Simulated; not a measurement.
Planning a run of the program on ReCl3 (honeycomb trihalide sheet). The input:

```yaml
crystal:
  lattice:
    - [6.3875, 0.0, 0.0]
    - [-3.19375, 5.5317372667, 0.0]
    - [0.0, 0.0, 18.8616]
  atoms:
    - { symbol: Re, position: [0.3333333333, 0.6666666667, 0.5] }
    - { symbol: Re, position: [0.6666666667, 0.3333333333, 0.5] }
    - { symbol: Cl, position: [0.36, 0.0, 0.5758578275] }
    - { symbol: Cl, position: [0.0, 0.36, 0.5758578275] }
    - { symbol: Cl, position: [0.64, 0.64, 0.5758578275] }
    - { symbol: Cl, position: [0.64, 0.0, 0.4241421725] }
    - { symbol: Cl, position: [0.0, 0.64, 0.4241421725] }
    - { symbol: Cl, position: [0.36, 0.36, 0.4241421725] }
  periodic: [true, true, false]
kpoints:
  mp_grid: { grid: [6, 6, 1] }
hamiltonian:
  xc: lda
scf:
  occupations: { method: fermi_dirac, width: 0.02 }
relax:
  f_tol: 0.01
  max_steps: 80
  cell: {}
```

```sh
dft run input.yaml --threads 8 --pin off --max-ram 14745MiB --backend cpu --events-out ev --progress --plain --runs-dir out
```

Question: How long will it take on 8 threads of Arm Neoverse V2, shared host, and how much memory?

It took 19 s; on shared hardware allow 9.4 s to 37 s. Peak host memory was 1.9 GiB. The sizes that set the cost: 15237 plane waves a state, 7 irreducible k points and 66 SCF cycles.

[Paths, hosts, dates, memory and timing lines, banners, echoed tables and standing remarks are left out of the program output.]

[Logs are printed without paths, hosts, clocks, repeated set-up lines and the standing remarks that a program may print on its own settings, such as how far it seeks lower states.]

[Runs of the session that timed out or met a known fault of the program may be left out.]

[Hosts, paths, dates, database ids (printed as entryN), source tags and the programs' standing remarks are cut or masked in the printed files.]
